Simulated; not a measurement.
# Simulated STM of Pt(100)-p(2x2)-Te, hollow site, part 3 of 3

What would an STM show on Pt(100)-p(2x2)-Te, hollow site at several biases?

Plane-wave DFT, PBEsol, built-in PAW (the session's first sound run).

So far, work function, upper face (eV): step 2 (relaxing the slab) 4.56; step 3 (band densities for the images) 4.54.

## Step 4: The same run with other settings

Level of this step: plane-wave DFT, PBEsol, built-in PAW; Tersoff-Hamann images.

A run with a changed input: it repeats the earlier run that gave the images with kpoints.mp_grid.grid from [12, 12, 1] to [3, 3, 1]; its output block differs too.

File input.yaml:

```yaml
crystal:
  lattice:
    - [5.5437171645, 0.0, 0.0]
    - [0.0, 5.5437171645, 0.0]
    - [0.0, 0.0, 24.8715581839]
  atoms:
    - { symbol: Pt, position: [0.25, 0.25, 0.3417558296] }
    - { symbol: Pt, position: [0.25, 0.75, 0.3417558296] }
    - { symbol: Pt, position: [0.75, 0.25, 0.3417558296] }
    - { symbol: Pt, position: [0.75, 0.75, 0.3417558296] }
    - { symbol: Pt, position: [0.0, 0.0, 0.4205607032] }
    - { symbol: Pt, position: [0.0, 0.5, 0.4205607032] }
    - { symbol: Pt, position: [0.5, 0.0, 0.4205607032] }
    - { symbol: Pt, position: [0.5, 0.5, 0.4205607032] }
    - { symbol: Pt, position: [0.25, 0.25, 0.4981521202] }
    - { symbol: Pt, position: [0.25, 0.75, 0.4987025504] }
    - { symbol: Pt, position: [0.75, 0.25, 0.4987025504] }
    - { symbol: Pt, position: [0.75, 0.75, 0.5003875709] }
    - { symbol: Pt, position: [-0.0065630936, -0.0065630936, 0.5783067644] }
    - { symbol: Pt, position: [-0.0065630936, 0.5065630936, 0.5783067644] }
    - { symbol: Pt, position: [0.5065630936, -0.0065630936, 0.5783067644] }
    - { symbol: Pt, position: [0.5065630936, 0.5065630936, 0.5783067644] }
    - { symbol: Te, position: [0.25, 0.25, 0.6451503341] }
kpoints:
  mp_grid: { grid: [3, 3, 1] }
hamiltonian:
  xc: pbesol
scf:
  occupations: { method: fermi_dirac, width: 0.05 }
  convergence: { dr2_threshold: 1.0e-09 }
  n_extra_bands: 33
efield:
  axis: 3
  dipole_correction: true
  ramp_position: 0.97
  ramp_width: 0.06
output:
  band_densities: [{ e_range: [-0.7, 0] }, { e_range: [0, 0.7] }]
  write_potential: true
  write_density: true
  volumetric_format: npy
```

Launch:

```sh
$ dft run input.yaml --threads 4 --pin off --max-ram 12288MiB --backend cpu --events-out ev --progress --plain --runs-dir out
```

Numbers of over 12 decimals in the logs are rounded to 6 here.

What it wrote:

```text
[...]
Crystal: 17 atoms, lattice volume = 764.373 Å³
Basis set: ecut = 420 eV, 14967 PW (Γ)
Bands: 185, of which v1, the nominal top of the filled ones, is band 152 counted from 1 (151 counted from 0)
Symmetry: 8 space group operations
[...]
k-points: 3 of 9
[...]
SCF iter   1: F=—  HF=-205037.765234 eV  |F-HF|=—  |Δ(HF+E_count)|=         —  Δρ=1.10e-2  dr2=6.38e0  ethr=1.77e-3  p=0.140 e·Å  D=3.32e-2 V/Å  ΔV_dip=-0.83 eV  dr2_dipole=1.46e0  V_vac-E_F(+/−)=4.49/5.31 eV  ⟨swp⟩=7.7  Hψ=2353  notcnv=0  defer=42
[...]
SCF iter  17: F=-205037.563809 eV  HF=-205037.563809 eV  |F-HF|=3.78e-10  |Δ(HF+E_count)|=  5.82e-10  Δρ=1.78e-7  dr2=5.77e-10  ethr=1.00e-12  p=0.202 e·Å  D=4.77e-2 V/Å  ΔV_dip=-1.19 eV  dr2_dipole=7.42e-12  V_vac-E_F(+/−)=4.62/5.81 eV  ⟨swp⟩=15.0  Hψ=1858  notcnv=0
SCF 1 converged in 17 iterations: F = -205037.563809 eV  dr2 = 5.77e-10
[...]
SCF converged after 17 iterations
Free energy (F): -205037.563809 eV
[...]
Internal energy: -205037.291599 eV  (E = F + TS)
E sigma→0 (E₀):  -205037.427704 eV
Entropy (-TS):   -0.272210 eV (-16.012 meV/atom)
Fermi energy:    4.316841 eV
Dipole field:    D = 0.047701 V/Å  (p = 0.201497 e·Å, saw-weighted, corrected)
Work function:   Φ+ = 4.6198 eV   Φ− = 5.8062 eV
[...]
--- Band table (eV) ---
  k-point 0: bands = [... 148 lower, 4.3161, 4.4597, 4.5922, 4.5922, 4.8346, 4.8453, 4.8520, 5.1430, ... 29 higher]
  k-point 1: bands = [... 148 lower, 4.2189, 4.2480, 4.2502, 4.3524, 4.3653, 4.4501, 4.5961, 4.6030, ... 29 higher]
  k-point 2: bands = [... 148 lower, 3.7400, 3.7574, 3.8111, 3.9785, 4.2469, 4.2781, 4.3407, 4.4393, ... 29 higher]
--- Band densities, each state counted as filled ---
  window                                       electrons  max residual (eV)  cut levels
  e_range: [-0.7, 0]                           17.333333             4.0e-6           0
  e_range: [0, 0.7]                             9.333333             1.3e-4           0
```

The job ended after 29 s (4 threads of Arm Neoverse V1, shared host; peak memory 2 GiB).

```tsv
quantity	this run	earlier run	difference
work function, upper face (eV)	4.620	4.543	0.077
work function, lower face (eV)	5.806	5.805	7.5e-4
dipole along the normal (e·Å)	0.2015	0.2144	-0.013
decay constant at -0.7 V (Å⁻¹)	1.232	1.247	-0.015
decay constant at +0.7 V (Å⁻¹)	1.218	1.135	0.083
```

What moves beyond 0.01 in its unit (for the dipole 0.5 % and 5e-5 e·Å): dipole along the normal (-0.0129 e·Å), decay constant at +0.7 V (+0.0828 Å⁻¹), work function, upper face (+0.0767 eV) and decay constant at -0.7 V (-0.0148 Å⁻¹).

The change shows in the results, which are not taken further.

## Step 5: A changed input

This step: plane-wave DFT, PBEsol, built-in PAW; Tersoff-Hamann images, but for the change named below.

Another changed input: it repeats the earlier run that gave the images with hamiltonian.xc from pbesol to rpbe, basis.ecutwfc to 200 eV and scf.algorithm to direct_min; its output block differs too.

Edit input.yaml of step 4 so:

```diff
@@ -24,5 +24,5 @@
 kpoints:
-  mp_grid: { grid: [3, 3, 1] }
+  mp_grid: { grid: [12, 12, 1] }
 hamiltonian:
-  xc: pbesol
+  xc: rpbe
 scf:
@@ -31,2 +31,3 @@
   n_extra_bands: 33
+  algorithm: direct_min
 efield:
@@ -41 +42,3 @@
   volumetric_format: npy
+basis:
+  ecutwfc: "200 eV"
```

What it wrote:

```text
Warning: basis.ecutwfc = 200 eV is below the records' recommended 420 eV, and the density's cutoff is lower with it unless basis.ecutrho_ratio is high enough to keep the records' density cutoff: compare with a run at a higher cutoff
[...]
Crystal: 17 atoms, lattice volume = 764.373 Å³
Basis set: ecut = 200 eV, 4873 PW (Γ)
Bands: 185, of which v1, the nominal top of the filled ones, is band 152 counted from 1 (151 counted from 0)
Symmetry: 8 space group operations
[...]
k-points: 28 of 144
[...]
SCF iter   1: F=—  HF=-207407.984632 eV  |F-HF|=—  |Δ(HF+E_count)|=         —  Δρ=9.17e-2  dr2=4.72e1  ethr=1.77e-3  p=0.140 e·Å  D=3.32e-2 V/Å  ΔV_dip=-0.83 eV  dr2_dipole=1.44e0  V_vac-E_F(+/−)=3.47/4.29 eV  ⟨swp⟩=15.5  Hψ=23020  notcnv=0
[...]
SCF iter  15: F=-207394.268083 eV  HF=-207394.268083 eV  |F-HF|=2.33e-10  |Δ(HF+E_count)|=  5.24e-10  Δρ=1.07e-8  dr2=6.53e-12  ethr=7.36e-12 (applied; sched 1.00e-12)  p=0.192 e·Å  D=4.54e-2 V/Å  ΔV_dip=-1.13 eV  dr2_dipole=1.64e-12  V_vac-E_F(+/−)=4.87/6.00 eV  ⟨swp⟩=2.0  Hψ=9564  notcnv=0
the search or the solves at the SCF's close seem to have found levels that the self-consistency loop had missed (the run counts 1). By its estimate they hold under 1e-12 electrons; where the run keeps them, the occupations were computed again with them
WARN: efield: at this solve's end the planar-averaged density reaches 9.85e-5 e/Å³ inside the ramp window [0.9298, 0.0702] (bound 1e-5 e/Å³); by the running means of the window's planes the mean density over a ramp is at most 9.46e-5 e/Å³, which is held to the bound (the quickstart, § The vacuum guard, A window that rings); the window's nearer edge stands 6.75 Å from this solve's nearest atom along the axis. Its work [...]
SCF 1 converged in 15 iterations: F = -207394.268083 eV  dr2 = 6.53e-12
[...]
SCF converged after 15 iterations
Stability not checked: this state was not tested for a lower state beside it, because a direct minimisation reached the state, and no test of it is asked (direct_minimisation; see scf.lower_state_search)
Free energy (F): -207394.268083 eV
[...]
Internal energy: -207394.001572 eV  (E = F + TS)
E sigma→0 (E₀):  -207394.134827 eV
Entropy (-TS):   -0.266511 eV (-15.677 meV/atom)
Fermi energy:    4.359925 eV
Dipole field:    D = 0.045369 V/Å  (p = 0.191646 e·Å, saw-weighted, corrected)
Work function:   Φ+ = 4.8727 eV (in doubt: plateau slope 2.4e-2 eV/Å)   Φ− = 6.0045 eV (in doubt: plateau slope 2.2e-2 eV/Å)
[...]
Vacuum region:   at the solve's end the planar-averaged density reaches 9.85e-5 e/Å³ inside the ramp window [0.9298, 0.0702] (bound 1e-5 e/Å³); by the running means of the window's planes the mean density over a ramp is at most 9.46e-5 e/Å³, which is held to the bound (the quickstart, § The vacuum guard, A window that rings)
[...]
--- Band table (eV; the first three rows and the last of 28) ---
  k-point 0: bands = [... 148 lower, 4.6219, 4.6357, 4.6497, 4.6497, 4.7358, 4.7358, 4.9109, 5.1730, ... 29 higher]
  k-point 1: bands = [... 148 lower, 4.5189, 4.5537, 4.5578, 4.5910, 4.7316, 4.7793, 4.8990, 4.9809, ... 29 higher]
  k-point 2: bands = [... 148 lower, 4.3583, 4.3777, 4.4278, 4.4640, 4.5594, 4.6309, 4.8188, 4.8682, ... 29 higher]
  k-point 27: bands = [... 148 lower, 3.5133, 3.6189, 3.9980, 3.9980, 4.1695, 4.2355, 4.3114, 4.3114, ... 29 higher]
--- Band densities, each state counted as filled ---
  window                                       electrons  max residual (eV)  cut levels
  e_range: [-0.7, 0]                           20.041667             2.2e-7           0
  e_range: [0, 0.7]                            10.152778             4.4e-4           0
```

It took 12 min on 4 threads; peak memory 4.1 GiB; 46 min of CPU time.

```tsv
quantity	this run	earlier run	difference
work function, upper face (eV)	4.873	4.543	0.33
work function, lower face (eV)	6.004	5.805	0.20
dipole along the normal (e·Å)	0.1916	0.2144	-0.023
decay constant at -0.7 V (Å⁻¹)	1.200	1.247	-0.047
corrugation at -0.7 V, setpoint from 2.5 Å (Å)	1.541	1.560	-0.019
decay constant at +0.7 V (Å⁻¹)	1.111	1.135	-0.023
```

What moves beyond 0.01 in its unit (for the dipole 0.5 % and 5e-5 e·Å, for corrugations under 0.1 Å a tenth of their size): work function, upper face (+0.33 eV), dipole along the normal (-0.0227 e·Å), work function, lower face (+0.199 eV), decay constant at -0.7 V (-0.0465 Å⁻¹) and decay constant at +0.7 V (-0.0235 Å⁻¹), among others.

With this change the program also warns of density in the ramp of the sawtooth; these numbers are not the system's.

## Step 6: What came out

```yaml
work_function: 4.54 eV
filled_states_sample_bias_minus_0p2_v_setpoint_the_mean_density_at_4_a: corrugation 1.2 Å, highest over Te
filled_states_sample_bias_minus_0p7_v_setpoint_the_mean_density_at_2p5_a: corrugation 1.6 Å, highest over Te
filled_states_sample_bias_minus_0p7_v_setpoint_the_mean_density_at_4_a: corrugation 1.2 Å, highest over Te
filled_states_sample_bias_minus_1p5_v_setpoint_the_mean_density_at_2p5_a: corrugation 1.6 Å, highest over Te
filled_states_sample_bias_minus_1p5_v_setpoint_the_mean_density_at_4_a: corrugation 1.2 Å, highest over Te
empty_states_sample_bias_plus_0p2_v_setpoint_the_mean_density_at_4_a: corrugation 1.0 Å, highest over Te
empty_states_sample_bias_plus_0p7_v_setpoint_the_mean_density_at_4_a: corrugation 1.1 Å, highest over Te
empty_states_sample_bias_plus_1p5_v_setpoint_the_mean_density_at_4_a: corrugation 1.1 Å, highest over Te
```

In words: The bright spots lie over Te in the filled states and over Te in the empty states, with corrugations from 1.0 to 1.6 Å. Between 3 and 5 Å the density falls as exp(−2κz) with κ from 1.11 to 1.29 Å⁻¹, so the current drops by a factor of 9.3 to 13 per ångström. The Tersoff-Hamann model takes an s-wave tip and leaves out forces between tip and sample. Images nearer than 3 Å are at the edge of what it can describe. The in-plane cell was held at the value typed in, not relaxed. Spin-orbit coupling is left out, which matters for the bands of elements this heavy.

[Logs are printed without paths, hosts, clocks, repeated set-up lines and the standing remarks that a program may print on its own settings, such as how far it seeks lower states.]

[Hosts, paths, dates, database ids (printed as entryN), source tags and the programs' standing remarks are cut or masked in the printed files.]
